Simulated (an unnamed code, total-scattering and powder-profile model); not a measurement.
# Local structure from G(r)

The sample is crystalline AlC. G(r) = 4πr[ρ(r) − ρ₀] is calculated in real space: each pair gives a Gaussian of variance (Ui + Uj)(1 − δ₂/r² + Qbroad²r²) and weight bi bj/⟨b⟩², damped by exp(−(Qdamp r)²/2) and cut at Qmax. Settings: X-ray weights (bi = Z), Uiso Al 0.0117, C 0.0158 Å², Qmax 30 Å⁻¹, Qdamp 0.017 Å⁻¹, Qbroad 0.01 Å⁻¹, δ₂ 2 Å², r up to 8.0 Å.

```csv
r (Å),G (Å⁻²)
1.00,-1.00
1.20,-1.20
1.40,-1.40
1.60,-1.58
1.80,-0.70
2.00,3.74
2.20,-0.47
2.40,-2.36
2.60,-2.59
2.80,-2.75
3.00,-1.59
3.20,6.22
3.40,5.40
3.60,-0.80
3.80,2.66
4.00,0.63
4.20,-3.51
4.40,-3.45
4.60,-0.88
4.80,-1.16
5.00,-0.10
5.20,-1.36
5.40,-2.98
5.60,4.52
5.80,6.11
6.00,1.28
6.20,-2.22
6.40,-3.14
6.60,0.36
6.80,1.65
7.00,-0.41
7.20,-0.41
7.40,3.14
7.60,-1.37
7.80,-4.86
8.00,-4.02
```

Q: Which pairs make the first peaks, at what distances and how many?

| maximum (Å) | G (Å⁻²) | heaviest pairs near it |
| --- | --- | --- |
| 2.01 | 3.8 | Al–C 2.016 Å, 4 per Al on average |
| 3.29 | 8.4 | Al–Al 3.292 Å, 12 per Al on average; C–C 3.292 Å, 12 per C on average |
| 3.86 | 3.1 | Al–C 3.861 Å, 12 per Al on average |

Weights bi bj/⟨b⟩² an atom pair: Al–Al 1.87, Al–C 0.86, C–C 0.40.

Below the shortest distance G follows −4πρ₀r with ρ₀ = 0.0793 Å⁻³, a slope of -0.996 Å⁻³. The cut at Qmax adds ripples of period 2π/Qmax = 0.21 Å.

The structure:

Space group F-43m (no. 216), a = 4.6560 Å.

| site | atom | x | y | z |
| --- | --- | --- | --- | --- |
| 4a | Al | 0 | 0 | 0 |
| 4c | C | 1/4 | 1/4 | 1/4 |

A made-up structure: cell and coordinates come from a PBE relaxation of a made-up starting structure.

The run (unnamed code, cell relaxation, PBE, AlC, 2 atoms, k-mesh 10×10×10, cutoff 420 eV) took 2.5 s on 4 threads of Arm Neoverse V1, shared host.

[Logs are printed without paths, hosts, clocks, repeated set-up lines and the standing remarks that a program may print on its own settings, such as how far it seeks lower states.]

[A formula made up here can match a known compound.]
